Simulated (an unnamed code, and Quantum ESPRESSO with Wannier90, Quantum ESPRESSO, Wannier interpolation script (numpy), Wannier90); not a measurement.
# free-standing square Nb monolayer, spacing 2.603 A: Hall conductivities by two programs

Aim: run one cell of free-standing square Nb monolayer, spacing 2.603 A through two programs and see how far the Hall conductivities agree.

Main program and level: unnamed code, and Quantum ESPRESSO with Wannier90; PBE, plane waves, spinors with spin–orbit coupling; Wannier interpolation.

### 1. Starting point

The cell holds 1 atom: 1 Nb. Its edges and angles: a = 2.603 Å, b = 2.603 Å, c = 14.000 Å, α = 90.0°, β = 90.0°, γ = 90.0°. model lattice. Vacuum lies along c.

 

### 2. The state with spin–orbit coupling, the unnamed code

Anomalous and spin Hall currents need spin–orbit coupling here, so the states are spinors from the start. The run fixes the density and the energy scale for the windows of the Wannier step. With the coupling on, the direction of the moments lowers the symmetry and decides which components may be finite. A path through the zone is solved too, as a test for the model.

Starting order: parallel moments, majority spin along (0.00, 0.00, 1.00).

Contents of input.yaml:

```yaml
crystal:
  lattice:
    - [2.603, 0.0, 0.0]
    - [0.0, 2.603, 0.0]
    - [0.0, 0.0, 14.0]
  atoms:
    - { symbol: Nb, position: [0.0, 0.0, 0.5], spin: 1.0, spin_axis: [0.0, 0.0, 1.0] }
kpoints:
  mp_grid: { grid: [8, 8, 1] }
  band_path:
    path: [[0.0, 0.0, 0.0], [0.0, 0.5, 0.0], [0.5, 0.5, 0.0], [0.0, 0.0, 0.0]]
    npoints: 15
scf:
  occupations: { method: fermi_dirac, width: 0.05 }
  n_extra_bands: 15
  max_iter: 120
hamiltonian:
  xc: pbe
  pseudopotentials: { kind: nc_fr }
magnetization:
  noncollinear: true
  spin_orbit: true
basis:
  ecutwfc: 890.0
output:
  write_bands: true
  eigenvalues: true
checkpoint:
  write: ck
```

The run is started by

```console
dft run input.yaml --threads 2 --pin off --max-ram 6144MiB --backend cpu --events-out ev --progress --plain --runs-dir out
```

Numbers of over 12 decimals in the logs are rounded to 6 here.

Log:

```text
Warning: basis.ecutwfc = 890 eV is below the records' recommended 1115.666836 eV, and the density's cutoff is lower with it unless basis.ecutrho_ratio is high enough to keep the records' density cutoff: compare with a run at a higher cutoff
scf.n_extra_bands = 15 over 13 filled bands (N_el = 13.0): the run solves 28 bands
Engine: dft, x86_64-unknown-linux-gnu
Pseudopotentials: kind: nc_fr
[...]
k-point 0: bands = [... 9 lower, -4.1871, -2.9873, -2.9873, -1.1891, -1.1891, 0.5306, 0.5306, 3.6379, ... 11 higher]
  k-point 1: bands = [... 9 lower, -3.6938, -2.4088, -2.4088, -0.9131, -0.9131, 0.2280, 0.2280, 3.2778, ... 11 higher]
  k-point 2: bands = [... 9 lower, -2.9134, -0.8369, -0.8369, -0.7441, -0.7441, 0.1770, 0.1770, 3.6272, ... 11 higher]
  k-point 14: bands = [... 9 lower, -4.1491, -0.6695, -0.6695, -0.6069, -0.6069, 2.8494, 2.8494, 8.3878, ... 11 higher]
[key lines of the parts left out:]
SCF converged after 17 iterations
Magnetization: |M| = 0.0000 μB,  M = (+0.0000, +0.0000, -0.0000) μB
Free energy (F): -1692.465398 eV
Fermi energy:    -0.027834 eV
```

The job ended after 49 s (2 threads of Intel Xeon at 2.70GHz, shared host; peak memory 0.72 GiB).

This step gave:

```
Fermi energy  : -0.02783 eV
magnetization : 0 μB
```

The moments are lost.

The cutoff lies under the one recommended for these potentials, to save time; total energies need not be converged at it.

### 3. The Wannier set

Hall sums need up to millions of k-points, far too many to solve directly. Wannier functions carry the Hamiltonian from a coarse mesh to any point. States in the frozen window are kept exactly on the mesh, and the wide outer window gives the s and p orbitals states to project on.

Trial orbitals: Nb 5s, Nb 5p and Nb 4d (18 spinor functions). The windows are counted from the Fermi energy of the run before: outer to 38.0 eV above it, frozen to 3.0 eV.

input.yaml, the sections that differ from step 2:

```yaml
kpoints:
  mp_grid: { grid: [8, 8, 1] }
checkpoint:
  read: ck
  post_process_only: true
output:
  wannier:
    kmesh: [5, 5, 1]
    projections:
      - { species: Nb, l: s, shell: 5 }
      - { species: Nb, l: p, shell: 5 }
      - { species: Nb, l: d, shell: 4 }
    seedname: w
    disentanglement: { window: [-4.34, 37.97], frozen_window: [-4.34, 2.97] }
# crystal, scf, hamiltonian, magnetization, basis: as in step 2
```

Log:

```text
[...]
Nb: the file doesn't list 5p, so it is added from the neutral free atom
[...]
Crystal: 1 atoms, lattice volume = 94.859 Å³
Basis set: ecut = 890 eV, 5677 PW (Γ)
Bands: 28, of which v1, the nominal top of the filled ones, is band 13 counted from 1 (12 counted from 0)
Symmetry: 8 space group operations + 8 with time reversal
[...]
k-points: 15 of 64 (time reversal used)
[...]
--- Band table (eV; the first three rows and the last of 15) ---
  k-point 0: bands = [... 9 lower, -4.1871, -2.9873, -2.9873, -1.1891, -1.1891, 0.5306, 0.5306, 3.6379, ... 11 higher]
  k-point 1: bands = [... 9 lower, -3.6938, -2.4088, -2.4088, -0.9131, -0.9131, 0.2280, 0.2280, 3.2778, ... 11 higher]
  k-point 2: bands = [... 9 lower, -2.9134, -0.8369, -0.8369, -0.7441, -0.7441, 0.1770, 0.1770, 3.6272, ... 11 higher]
  k-point 14: bands = [... 9 lower, -4.1491, -0.6695, -0.6695, -0.6069, -0.6069, 2.8494, 2.8494, 8.3878, ... 11 higher]
[key lines of the parts left out:]
Magnetization: |M| = 0.0000 μB,  M = (-0.0000, -0.0000, -0.0000) μB
Free energy (F): -1692.465398 eV
Fermi energy:    -0.027834 eV
```

The job ended after 1.8 min (2 threads; peak memory 1 GiB; 3.4 min of CPU time).

The run wrote the overlaps, projections and energies for the next step.

### 4. Interpolation on dense meshes

Now the model is summed over the zone. Several meshes show the convergence; the finer ones use the symmetry of the state to skip equivalent points.

A script picks the subspace from the projections, lowers the spread by a short descent, and takes spin and orbital operators from the orthonormalised projections. Pairs of states closer than 0.02 eV are damped in the spin and orbital sums (the key broadening serves the optics alone). Meshes are rounded to multiples of the Wannier mesh, and the results are averaged over the point group, which imposes its zeros and equalities. The tops of the windows are set anew from the energies on the Wannier mesh. The cell holds 14.0 Å along the normal, vacuum included. Logs give S/cm of that cell; tables and results give the sheet's conductance, and components with a current or field along the normal have no meaning. The axis is that of the majority spin, which the programs print as a positive magnetization.

Contents of berry.in:

```
seed = w
model = projections
fermi_energy = -0.02783
temperature = 300
threads = 2
electrons = 5
meshes = 65 65 1  135 135 1  200 200 1
reduce_mesh = true
outer_window = -4.34 37.36
frozen_window = -4.34 2.97
subspace_iterations = 15
spread_steps = 150
start = atomic
broadening = 0.1
bands_file = bands.tsv
path = 0 0 0  0 0.5 0  0.5 0.5 0  0 0 0
check_window = 1.5
```

The run is started by

```console
python berry.py berry.in
```

Log:

```text
Wannier interpolation of Berry-phase quantities

 bands 122, functions 18, k-points 25 (5 5 1), neighbours 6
 states in the outer window: 104 to 112; frozen: 8 to 12
 subspace: Omega_I = 19.4236 A^2 after 15 iterations; least singular value of the projections 2.31e-02; spread descent 150 steps; share on the trial orbitals 0.9196
 total spread 23.4113 A^2
   n      centre (A)                     spread (A^2)
   1   -0.3443    0.3828    6.2991     1.3813
   2   -0.3774   -0.3523    7.7031     1.3684
   3   -0.3482    0.3821    7.7058     1.3715
   4   -0.3780   -0.3636    6.2973     1.3684
   5    0.4817    0.1788    6.2153     1.3805
   6    0.4509   -0.2317    7.7798     1.3744
[...]
sums are averaged over 32 operations of the point group (16 with time reversal)
 Fermi level of the model for 5 electrons at 300 K: -0.0930 eV (-65 meV from the typed one)

 bands on the path within 1.5 eV of the Fermi level: miss against the run's own, r.m.s. 28.1 meV, largest 82 meV (398 levels)
 model ready after 6 s

 anomalous Hall conductivity at the Fermi level (S/cm)
   mesh            T = 0: yz          zx          xy    |  T: yz          zx          xy       seconds   points summed
   65   65    1          0.0         0.0         0.0  |         0.0         0.0         0.0       2.7      4225
  135  135    1          0.0         0.0         0.0  |         0.0         0.0         0.0       1.8      2625
  200  200    1          0.0         0.0         0.0  |         0.0         0.0         0.0       3.8      5775
 mesh 65 65 1: spin Hall z:xy x:yz y:zx     -34.3      -2.8      -5.2; orbital    1222.9    -340.5     731.5; Nernst   0.000   0.000   0.000
 mesh 135 135 1: spin Hall z:xy x:yz y:zx     -33.8      -3.0      -5.2; orbital    1221.8    -341.0     732.3; Nernst   0.000   0.000   0.000
 mesh 200 200 1: spin Hall z:xy x:yz y:zx     -33.9      -3.0      -5.2; orbital    1221.7    -340.8     732.4; Nernst   0.000   0.000   0.000
 largest part removed by the averaging on the shifted mesh 65 65 1 (noise of model and mesh): ahc 1, shc 1, ohc 2

 at the Fermi level, T = 300 K: states below 5.000, density of states 1.718 /eV a cell
[...]
plasma energies xx yy zz (eV):    5.026    5.026    0.000
[...]
spin Hall conductivity ((hbar/e) S/cm); rows current, columns field
   x         0.0        0.0        0.0
             0.0        0.0       -3.0
             0.0        5.2        0.0
   y         0.0        0.0        3.0
             0.0        0.0        0.0
            -5.2        0.0        0.0
   z         0.0      -33.9        0.0
            33.9        0.0        0.0
             0.0        0.0        0.0
 orbital (atom-centred) Hall conductivity ((hbar/e) S/cm); rows current, columns field
   x         0.0        0.0        0.0
             0.0        0.0     -340.8
             0.0     -732.4        0.0
   y         0.0        0.0      340.8
             0.0        0.0        0.0
           732.4        0.0        0.0
   z         0.0     1221.7        0.0
         -1221.7        0.0        0.0
             0.0        0.0        0.0
[...]
done after 14 s
```

The job ended after 15 s (2 threads; peak memory 0.22 GiB).

Counting electrons on the dense mesh moves the Fermi energy by -65 meV from the typed one; the mesh and smearing of the self-consistent run and the miss of the model all enter. All sums of the script use the moved value.

The model follows the run's bands within 1.5 eV of the Fermi energy to 28 meV r.m.s. and 82 meV at worst, inside the 50 and 400 meV that were set as limits.

On the meshes from coarse to fine the spin Hall component z:xy at 300 K reads -0.124, -0.122 and -0.123 (hbar/e) e²/h. The last step changes it by under 1 %, so at the Fermi energy the sum has settled for this model.

T = 300 K, mesh [200, 200, 1]. Table of spin Hall conductivity, z:xy by shift of the Fermi energy, zero at the neutral filling:

```csv
shift of the Fermi energy (eV),"spin Hall conductivity, z:xy ((hbar/e) e²/h)"
-1.50,0.048
-1.40,0.032
-1.35,0.021
-1.25,-0.003
-1.20,-0.015
-1.10,-0.045
-1.00,-0.066
-0.95,-0.077
-0.85,-0.104
-0.75,-0.164
-0.70,-0.228
-0.60,-0.566
-0.55,-0.916
-0.45,-1.06
-0.35,-0.199
-0.30,-0.007
-0.20,-0.001
-0.10,-0.034
-0.05,-0.107
0.00,-0.123
0.05,-0.117
0.10,-0.107
0.20,-0.088
0.30,-0.074
0.35,-0.068
0.45,-0.056
0.55,-0.033
0.60,-0.007
0.70,0.132
0.75,0.167
0.85,0.005
0.95,-0.093
1.00,-0.17
1.10,-0.595
1.20,-0.522
1.25,-0.374
1.35,-0.248
1.40,-0.268
1.50,-0.104
```

### 5. The state with spin–orbit coupling, Quantum ESPRESSO

The second program starts from the same cell and the same pattern of moments (typed as fractions of the valence charge, somewhat larger).

Starting order: parallel moments, majority spin along (0.00, 0.00, 1.00).

Contents of scf.in:

```
&control
  calculation = 'scf', prefix = 'w', outdir = './tmp', pseudo_dir = './pseudo'
/
&system
  ibrav = 0, nat = 1, ntyp = 1
  ecutwfc = 70
  occupations = 'smearing', smearing = 'fd', degauss = 0.003675
  nbnd = 29
  noncolin = .true., lspinorb = .true.
  starting_magnetization(1) = 0.115, angle1(1) = 0.0000, angle2(1) = 0.0000
/
&electrons
  conv_thr = 1e-09, mixing_beta = 0.4, mixing_mode = 'plain', electron_maxstep = 100
/
CELL_PARAMETERS angstrom
 2.60300000 0.00000000 0.00000000
 0.00000000 2.60300000 0.00000000
 0.00000000 0.00000000 14.00000000
ATOMIC_SPECIES
 Nb 1.0 Nb.upf
ATOMIC_POSITIONS crystal
 Nb 0.00000000 0.00000000 0.50000000
K_POINTS automatic
 8 8 1 0 0 0
```

The run is started by

```console
OMP_NUM_THREADS=1 mpirun -n 2 pw.x -nk 2 -in scf.in > scf.out
```

Log:

```text
[excerpt: banner, timings and solver notes left out]
Program PWSCF v.7.5 starts
     bravais-lattice index     =            0
     lattice parameter (alat)  =       4.9190  a.u.
     unit-cell volume          =     640.1371 (a.u.)^3
     number of atoms/cell      =            1
     number of atomic types    =            1
     number of electrons       =        13.00
     number of Kohn-Sham states=           29
[...]
Called by *egterg:
     Called by h_psi:
     General routines
     Parallel routines
=------------------------------------------------------------------------------=
   JOB DONE.
=------------------------------------------------------------------------------=
=------------------------------------------------------------------------------=
   JOB DONE.
=------------------------------------------------------------------------------=
[key lines of the parts left out:]
total magnetization       =    -0.00    -0.00     0.00 Bohr mag/cell
!    total energy              =    -124.39540376 Ry
the Fermi energy is    -0.0277 ev
convergence has been achieved in  14 iterations
```

Numbers from this step:

```yaml
fermi_energy: -0.0277 eV
magnetization: 0, 0, 0 μB
absolute_magnetization: 0 μB
```

The moments are lost.

### 6. Non-self-consistent run

This interface needs every point of a uniform mesh, without symmetry, and many empty states for the outer window.

Contents of nscf.in:

```
&control
  calculation = 'nscf', prefix = 'w', outdir = './tmp', pseudo_dir = './pseudo', verbosity = 'low'
/
&system
  ibrav = 0, nat = 1, ntyp = 1
  ecutwfc = 70
  occupations = 'smearing', smearing = 'fd', degauss = 0.003675
  nbnd = 89
  noncolin = .true., lspinorb = .true.
  starting_magnetization(1) = 0.115, angle1(1) = 0.0000, angle2(1) = 0.0000
  nosym = .true., noinv = .true.
/
&electrons
  conv_thr = 1e-09, mixing_beta = 0.4, mixing_mode = 'plain', electron_maxstep = 100, diago_full_acc = .true.
/
CELL_PARAMETERS angstrom
 2.60300000 0.00000000 0.00000000
 0.00000000 2.60300000 0.00000000
 0.00000000 0.00000000 14.00000000
ATOMIC_SPECIES
 Nb 1.0 Nb.upf
ATOMIC_POSITIONS crystal
 Nb 0.00000000 0.00000000 0.50000000
K_POINTS crystal
25
 0.0000000000 0.0000000000 0.0000000000 0.04000000
 0.0000000000 0.2000000000 0.0000000000 0.04000000
 0.0000000000 0.4000000000 0.0000000000 0.04000000
 ... (the rest of the uniform mesh)
```

The run is started by

```console
OMP_NUM_THREADS=1 mpirun -n 2 pw.x -nk 2 -in nscf.in > nscf.out
```

Log:

```text
[excerpt: banner, timings and solver notes left out]
[banner, memory and clock lines left out]
     bravais-lattice index     =            0
     lattice parameter (alat)  =       4.9190  a.u.
     unit-cell volume          =     640.1371 (a.u.)^3
     number of atoms/cell      =            1
     number of atomic types    =            1
     number of electrons       =        13.00
     number of Kohn-Sham states=           89
     kinetic-energy cutoff     =      70.0000  Ry
     charge density cutoff     =     280.0000  Ry
[...]
21.7451  21.7453  21.9361  21.9362  23.1158  23.1158  23.2360  23.2361
    23.6305  23.6306  24.6178  24.6180  25.7023  25.7023  26.6838  26.6839
    26.7252  26.7252  26.8785  26.8786  28.2987  28.2991  29.4055  29.4056
    30.2336  30.2336  30.6983  30.6983  31.4744  31.4745  31.6296  31.6297
    32.0355
     the Fermi energy is    -0.3146 ev
     (compare with:    -0.0277 eV, computed in scf)
     XML data file, pseudopotentials, collected wavefunctions
```

### 7. The interface to Wannier90

Overlaps between neighbouring points give spreads and the position operator; the spin matrices serve the spin current.

Contents of pw2wan.in:

```
&inputpp
  outdir = './tmp', prefix = 'w', seedname = 'w'
  write_mmn = .true., write_amn = .true., write_spn = .true., spn_formatted = .true.
/
```

The run is started by

```console
OMP_NUM_THREADS=1 mpirun -n 2 pw2wannier90.x -in pw2wan.in > pw2wannier90.out
```

Log:

```text
[excerpt: banner, timings and solver notes left out]
[banner, memory and clock lines left out]
     Reading nscf_save data
     ./tmp/w.save/
     IMPORTANT: XC functional enforced from input :
     Exchange-correlation= PBE
                           (   1   4   3   4   0   0   0)
     Any further DFT definition will be discarded
     Please, verify this is what you really want
     Reading collected, re-writing distributed wavefunctions
      Spin CASE ( non-collinear )
  Wannier mode is: standalone
  -----------------
  *** Reading nnkp
  -----------------
[...]
0.000000    0.000000    2.689205  1  1  1    1.000000
[... cut ...]
  *** Compute  A projections
  Number of local k points =       25
  AMN calculated
  ---------------
  *** Compute  M
  ---------------
  Number of local k points =       25
  MMN calculated
  ------------------
  *** Compute  Spin
  ------------------
  Number of local k points =       25
  SPIN calculated
  *** Orbital terms are not computed
  *** SHC terms are not computed
  ----------------
  *** Write bands
  ----------------
  *** Plot info is not printed
  *** Parity info is not printed
  ------------
  *** Stop pp
  ------------
     Internal routines:
     Internal routines:
```

### 8. Wannier90

The subspace is chosen for smoothness across the zone with the frozen states kept; with no localisation steps the functions are the projections of the trial orbitals on that subspace.

Contents of w.win:

```
num_wann = 18
num_bands = 81
exclude_bands = 1-8
dis_win_max = 28.25
dis_froz_max = 2.97
dis_num_iter = 100
dis_conv_tol = 1e-7
dis_mix_ratio = 0.8
num_iter = 0
conv_tol = 1e-6
conv_window = 4
num_print_cycles = 50
guiding_centres = true
spinors = true
spn_formatted = true
write_u_matrices = true
begin projections
f=0.000000,0.000000,0.500000:s;p;d
end projections
begin unit_cell_cart
ang
 2.60300000 0.00000000 0.00000000
 0.00000000 2.60300000 0.00000000
 0.00000000 0.00000000 14.00000000
end unit_cell_cart
begin atoms_frac
Nb 0.00000000 0.00000000 0.50000000
end atoms_frac
mp_grid = 5 5 1
begin kpoints
 0.0000000000 0.0000000000 0.0000000000
 0.0000000000 0.2000000000 0.0000000000
 0.0000000000 0.4000000000 0.0000000000
 ... (the rest of the uniform mesh)
end kpoints
```

The run is started by

```console
OMP_NUM_THREADS=1 mpirun -n 2 wannier90.x w > wannier90.out
```

Log:

```text
[excerpt: banners, tables of k-points and intermediate centres left out]
                                    SYSTEM
                                    ------
                              Lattice Vectors (Ang)
                    a_1     2.603000   0.000000   0.000000
                    a_2     0.000000   2.603000   0.000000
                    a_3     0.000000   0.000000  14.000000
                   Unit Cell Volume:      94.85853  (Ang^3)
                        Reciprocal-Space Vectors (Ang^-1)
                    b_1     2.413825   0.000000   0.000000
[...]
 All done: wannier90 exiting
```

Wannier90's subspace iteration was stopped at its cap, which is common practice; the check of the interpolation is the first test of the model.

Read from the output:

```yaml
gauge_invariant_spread: 22.13 Å²
diagonal_spread: 0.07735 Å²
off_diagonal_spread: 14.67 Å²
total_spread: 36.88 Å²
```

Interpolated by postw90 (geninterp) along a path through the zone, the model misses the run's bands near the Fermi energy by 31 meV r.m.s. (81 meV at most).

(Continued in part 2 of 2.)

[Logs and program files are shortened in this print: banners, set-up blocks, solver, clock and traceback lines can be left out without a mark of their own.]

[Logs are printed without paths, hosts, clocks, repeated set-up lines and the standing remarks that a program may print on its own settings, such as how far it seeks lower states.]

[Hosts, paths, dates, database ids (printed as entryN), source tags and the programs' standing remarks are cut or masked in the printed files.]

[Where a cell is said to come from a database of computed structures, the database is the Materials Project.]

[Lattice constants of own cells that a recipe calls measured were typed without a cited source.]
